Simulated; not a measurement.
# Phonon-limited resistivity of BaSn5 (P6/mmm), part 2 of 3

Wanted: the electron–phonon coupling λ, α²F(ω) and the phonon-limited resistivity of BaSn5 (P6/mmm), on meshes from cheap to dear.

DFT PBEsol, scalar-relativistic, plane waves, PAW.

So far. Step 2 (Relaxation): The largest force is now 0.0012 eV/Å and the largest stress component 0.017 GPa. Step 3 (Relaxing tightly for phonons): The largest force is now 1.2e-5 eV/Å and the largest stress component 1.4e-4 GPa, small enough for phonons. The relaxed cell has a = 5.356, c = 7.028 Å (conventional setting).

### 4. Resistivity: q 3×3×1, k 6×6×4, scattering 8×8×8

Phonons, couplings and the Boltzmann equation in one run.

input.yaml reads:

```yaml
crystal:
  lattice:
    - [5.3562471968, 0.0, 0.0]
    - [-2.6781235984, 4.6386461414, 0.0]
    - [0.0, 0.0, 7.028100234]
  atoms:
    - { symbol: Ba, position: [0.0, 0.0, 0.5] }
    - { symbol: Sn, position: [0.6666666667, 0.3333333333, 0.7916892493] }
    - { symbol: Sn, position: [0.0, 0.0, 0.0] }
    - { symbol: Sn, position: [0.6666666667, 0.3333333333, 0.2083107507] }
    - { symbol: Sn, position: [0.3333333333, 0.6666666667, 0.2083107507] }
    - { symbol: Sn, position: [0.3333333333, 0.6666666667, 0.7916892493] }
kpoints:
  mp_grid: { grid: [6, 6, 4] }
hamiltonian:
  xc: pbesol
scf:
  occupations: { method: methfessel_paxton, width: 0.2 }
output:
  eigenvalues: true
phonons:
  method: dfpt
  qmesh: [3, 3, 1]
  temperatures: { t_max: 1000, t_step: 50 }
  qpath:
    path:
      - [[0.0, 0.0, 0.0], [0.5, 0.0, 0.0], [0.33333333, 0.33333333, 0.0], [0.0, 0.0, 0.0], [0.0, 0.0, 0.5], [0.5, 0.0, 0.5], [0.33333333, 0.33333333, 0.5], [0.0, 0.0, 0.5]]
      - [[0.5, 0.0, 0.5], [0.5, 0.0, 0.0]]
    npoints: 6
  electrical_resistivity:
    mesh: [8, 8, 8]
    temperatures: [20.0, 50.0, 80.0, 100.0, 150.0, 200.0, 273.0, 300.0, 400.0, 500.0, 600.0, 800.0]
  superconductivity: { mesh: [8, 8, 8] }
```

On the command line:

```
dft run input.yaml --threads 16 --pin off --max-ram 61440MiB --backend cuda --events-out ev --progress --plain --runs-dir out
```

Numbers of over 12 decimals in the logs are rounded to 6 here.

What it wrote:

```text
[...]
Crystal: 6 atoms, lattice volume = 174.618 Å³
Basis set: ecut = 420 eV, 3425 PW (Γ), exchange–correlation on 72×72×96 points (8 copies of the dense FFT grid, shifted against one another)
Bands: 48, of which v1, the nominal top of the filled ones, is band 40 counted from 1 (39 counted from 0)
Symmetry: 24 space group operations
k-points: 21 of 144
[...]
SCF iter   1: F=—  HF=-35613.660687 eV  |F-HF|=—  |Δ(HF+E_count)|=         —  Δρ=3.23e-3  dr2=2.30e-2  ethr=1.77e-3  ⟨swp⟩=9.3  Hψ=4990  notcnv=0
[...]
SCF iter   2: F=—  HF=-35613.654426 eV  |F-HF|=—  |Δ(HF+E_count)|=   6.26e-3  S|Δr|=    0.00e0  Δρ=1.68e-3  dr2=7.47e-3  ethr=2.88e-5  ⟨swp⟩=2.3  Hψ=2030  notcnv=0
[...]
SCF iter  11: F=-35613.653197 eV  HF=-35613.653197 eV  |F-HF|=1.46e-11  |Δ(HF+E_count)|=  7.28e-12  S|Δr|=    0.00e0  Δρ=2.37e-8  dr2=1.95e-12  ethr=1.00e-12  ⟨swp⟩=7.3  Hψ=5036  notcnv=0
SCF 1 converged in 11 iterations: F = -35613.653197 eV  dr2 = 1.95e-12
[...]
phonons: the bands overlap, so this run is a metal and interpolates without the dipole-dipole term. If the crystal is really an insulator or semiconductor, its LO-TO splitting is missing
[...]
NSCF: frozen V_eff on 21 k-points, pencils in batches of 32, up to order 192
[...]
NSCF: frozen V_eff on 21 k-points
[...]
DFPT response loops at q = (0, 0, 0) (fractional): preconditioner auto → Kerker (q_TF=auto, 2.395 Å⁻¹) (partly filled bands, converged f_vac=0.000); β = 1.00, the filter's whole step (`scf.mixing.beta` (0.50) is not read by the response loops under this deck's `scf.mixing.preconditioner`; to damp them name `kerker` or `kerker_dos`, under which they read `scf.mixing.beta`, and type it under 1.00, their step now; both keys bind the ground state too); Anderson in place of MSR1; while a model of the screening serves, it and β = 1 on shorter waves in the place of filter and β
[...]
SCF iter   1: F=—  HF=-35613.660687 eV  |F-HF|=—  |Δ(HF+E_count)|=         —  Δρ=3.23e-3  dr2=2.30e-2  ethr=1.77e-3  ⟨swp⟩=9.3  Hψ=4990  notcnv=0
[...]
SCF 2 converged in 11 iterations: F = -35613.653197 eV  dr2 = 1.94e-12
[...]
SCF converged after 11 iterations
[...]
Hall coefficient in a weak field at 50 K (a third of the trace): 1.768e-10 m³/C (how far it moves between the two finest meshes is not known); by each state's relaxation time: 1.788e-10 m³/C; by a constant relaxation time: 8.606e-11 m³/C
  mean free path at 80 K (of a tensor a third of its trace): 19.3 nm by what each carries, 17.4 by the Fermi surface alone
[...]
the resistivity times a path that all electrons share, by the Fermi surface of the deck's mesh alone (a third of the trace): 1.368e-15 Ω·m²
  not converged in the mesh (λ; λ_tr; the resistivity at 20 K by 45.35 %; the resistivity at 50 K by 51.12 %; the resistivity at 80 K by 50.92 %; the resistivity at 100 K by 50.90 %; the resistivity at 150 K by 51.11 %; the resistivity at 200 K by 51.18 %; the resistivity at 273 K by 51.11 %; the resistivity at 300 K by 51.08 %; the resistivity at 400 K by 50.95 %; the resistivity at 500 K by 50.83 %; the resistivity [...]
  vibrations of 9 cells: unjudged by the run; compare a larger repeat
  the changes of the potential over all sites missed a rigid shift's by 0.00 % (the site terms' by 0.16 %)
  between the force constants' wavevectors the phonons are obtained by Fourier interpolation alone: along a vector of fewer than three repeats the shortest translation of the supercell is 7.028 Å, and under 7.500 Å the phonon self-energy is left out by default: enlarge phonons.supercell (under dfpt, phonons.qmesh)
--- Superconductivity: potentials and phonons of a 3×3×1 supercell ---
           mesh         λ    ħω_log (meV)  μ* declared at (meV)
          8×8×8    1.0597           6.272                8.190
          4×4×4    0.8550           6.450                8.071
  λ by the species' shares of the modes' patterns: Ba 0.1574, Sn 0.9023
  with the Fermi level up to 17.0 meV (the hardest mode) off, states and modes as they are: density of states 1.4533 to 2.7096 /eV of one spin and cell, λ 1.0279 to 1.4868
  transition temperature on the deck's mesh (K), isotropic and anisotropic, restricted to the Fermi surface (FSR) and over the full bandwidth (FBW), and the last with the density of states resolved in a narrower window:
        μ*   McMillan   Allen–Dynes      iso. FSR      iso. FBW    aniso. FSR    aniso. FBW  narrow window
      0.08      6.019         6.535         6.237         6.363         6.461         6.537          6.538
      0.10      5.525         5.953         5.593         5.698         5.827         5.888          5.888
      0.12      5.038         5.393         4.982         5.070         5.226         5.274          5.274
      0.13      4.798         5.121         4.690         4.769         4.938         4.980          4.980
      0.14      4.560         4.854         4.406         4.478         4.658         4.695          4.696
      0.16      4.094         4.336         3.866         3.923         4.125         4.153          4.154
      0.20      3.203         3.366         2.894         2.932         3.165         3.181          3.181
  isotope coefficients −∂ln Tc/∂ln M under μ* = 0.13, the force constants as they are, of the isotropic transitions restricted to the Fermi surface and over the full bandwidth: Ba 0.040 and 0.041, Sn 0.408 and 0.417
  gaps at the Fermi level over the full bandwidth under μ* = 0.1, 1.472 K: 0.581 to 1.280 meV
[...]
not converged in the mesh (λ, the transition temperature): between neighbouring meshes, the two finest first, λ moves by 19.32 % and the anisotropic transition temperature over the full bandwidth at μ* = 0.13 by 27.52 %; converged means that the two finest part by at most 2.00 % and 5.00 %
  vibrations of 9 cells: unjudged by the run; compare a larger repeat
[...]
```

The job ended after 20 s (1 × NVIDIA GB200 with 16 threads of Arm Neoverse V2, shared host; peak memory 3.2 GiB; 2.4 min of CPU time).

Reading the cycles: dr2 is the Hartree energy of the density residual (eV), the measure of convergence; HF is the Harris–Foulkes estimate of the energy, which meets the free energy F at convergence.

Numbers from this step:

* zero-point energy: 0.08795 eV/cell
* share of imaginary modes in the plain interpolation between solved wavevectors: 0
* highest frequency, solved or plainly interpolated: 136.8 cm⁻¹
* mean sound speed: 1.359 km/s
* Debye temperature elastic: 132 K
* Debye temperature (second moment): 160 K
* resistivity at 300 K: 34.64 μΩ cm, mean of the axes
* coupling constant λ: 1.06
* density of states at the Fermi level: 1.505 states/eV a spin and cell
* log mean phonon energy ħω_log: 6.272 meV
* transport coupling constant λ_tr: 1.028, 1.028, 0.9701 (xx, yy, zz)
* Drude plasma energy: 7.794, 7.794, 4.218 eV (xx, yy, zz)
* resistivity times mean free path: 8.796, 8.796, 23.44 × 10⁻¹⁶ Ω m² (xx, yy, zz)
* second-moment phonon energy ħω₂: 8.19 meV

The Eliashberg function α²F has structure finer than the step of the table below, so its rows give means over 0.5 meV, whole bins alone (the curve runs from 0.066 to 16.9 meV). Peaks (meV: height): α²F 3.91: 0.402, 5.37: 0.772, 7.88: 0.848, 14.38: 0.464, 14.91: 0.375, 16.50: 1.12, 16.76: 0.569; α²F tr 5.37: 0.836, 7.88: 0.803, 8.28: 0.412, 14.38: 0.467, 14.91: 0.388, 16.50: 1.01, 16.76: 0.552.

Eliashberg function α²F against phonon energy; means over each step:

| phonon energy (meV) | α²F | α²F tr |
| --- | --- | --- |
| 0.5 | 1.8e-4 | 6.6e-5 |
| 1.0 | 0.00278 | 0.00111 |
| 1.5 | 0.0112 | 0.00532 |
| 2.0 | 0.0191 | 0.0112 |
| 2.5 | 0.0342 | 0.0251 |
| 3.0 | 0.162 | 0.147 |
| 3.5 | 0.246 | 0.234 |
| 4.0 | 0.326 | 0.303 |
| 4.5 | 0.391 | 0.357 |
| 5.0 | 0.532 | 0.538 |
| 5.5 | 0.654 | 0.694 |
| 6.0 | 0.252 | 0.244 |
| 6.5 | 0.119 | 0.113 |
| 7.0 | 0.231 | 0.234 |
| 7.5 | 0.302 | 0.278 |
| 8.0 | 0.514 | 0.474 |
| 8.5 | 0.345 | 0.326 |
| 9.0 | 0.257 | 0.242 |
| 9.5 | 0.174 | 0.157 |
| 10.0 | 0.126 | 0.121 |
| 10.5 | 0.108 | 0.106 |
| 11.0 | 0.0796 | 0.0793 |
| 11.5 | 0.137 | 0.155 |
| 12.0 | 0.178 | 0.183 |
| 12.5 | 0.285 | 0.277 |
| 13.0 | 0.213 | 0.220 |
| 13.5 | 0.185 | 0.182 |
| 14.0 | 0.231 | 0.220 |
| 14.5 | 0.268 | 0.255 |
| 15.0 | 0.306 | 0.292 |
| 15.5 | 0.107 | 0.0978 |
| 16.0 | 0.0583 | 0.0522 |
| 16.5 | 0.674 | 0.585 |

By its own test the run is not converged in the mesh. λ = 1.06 and 34.6 μΩ cm at 300 K. The run's own test puts 51 % between its two finest meshes on the component of the resistivity at 300 K that moves most, so it is not converged. By the run's own test λ moves by 19 % between its two finest scattering meshes.

(Part 2 of 3 ends here.)

[Logs are printed without paths, hosts, clocks, repeated set-up lines and the standing remarks that a program may print on its own settings, such as how far it seeks lower states.]

[Hosts, paths, dates, database ids (printed as entryN), source tags and the programs' standing remarks are cut or masked in the printed files.]
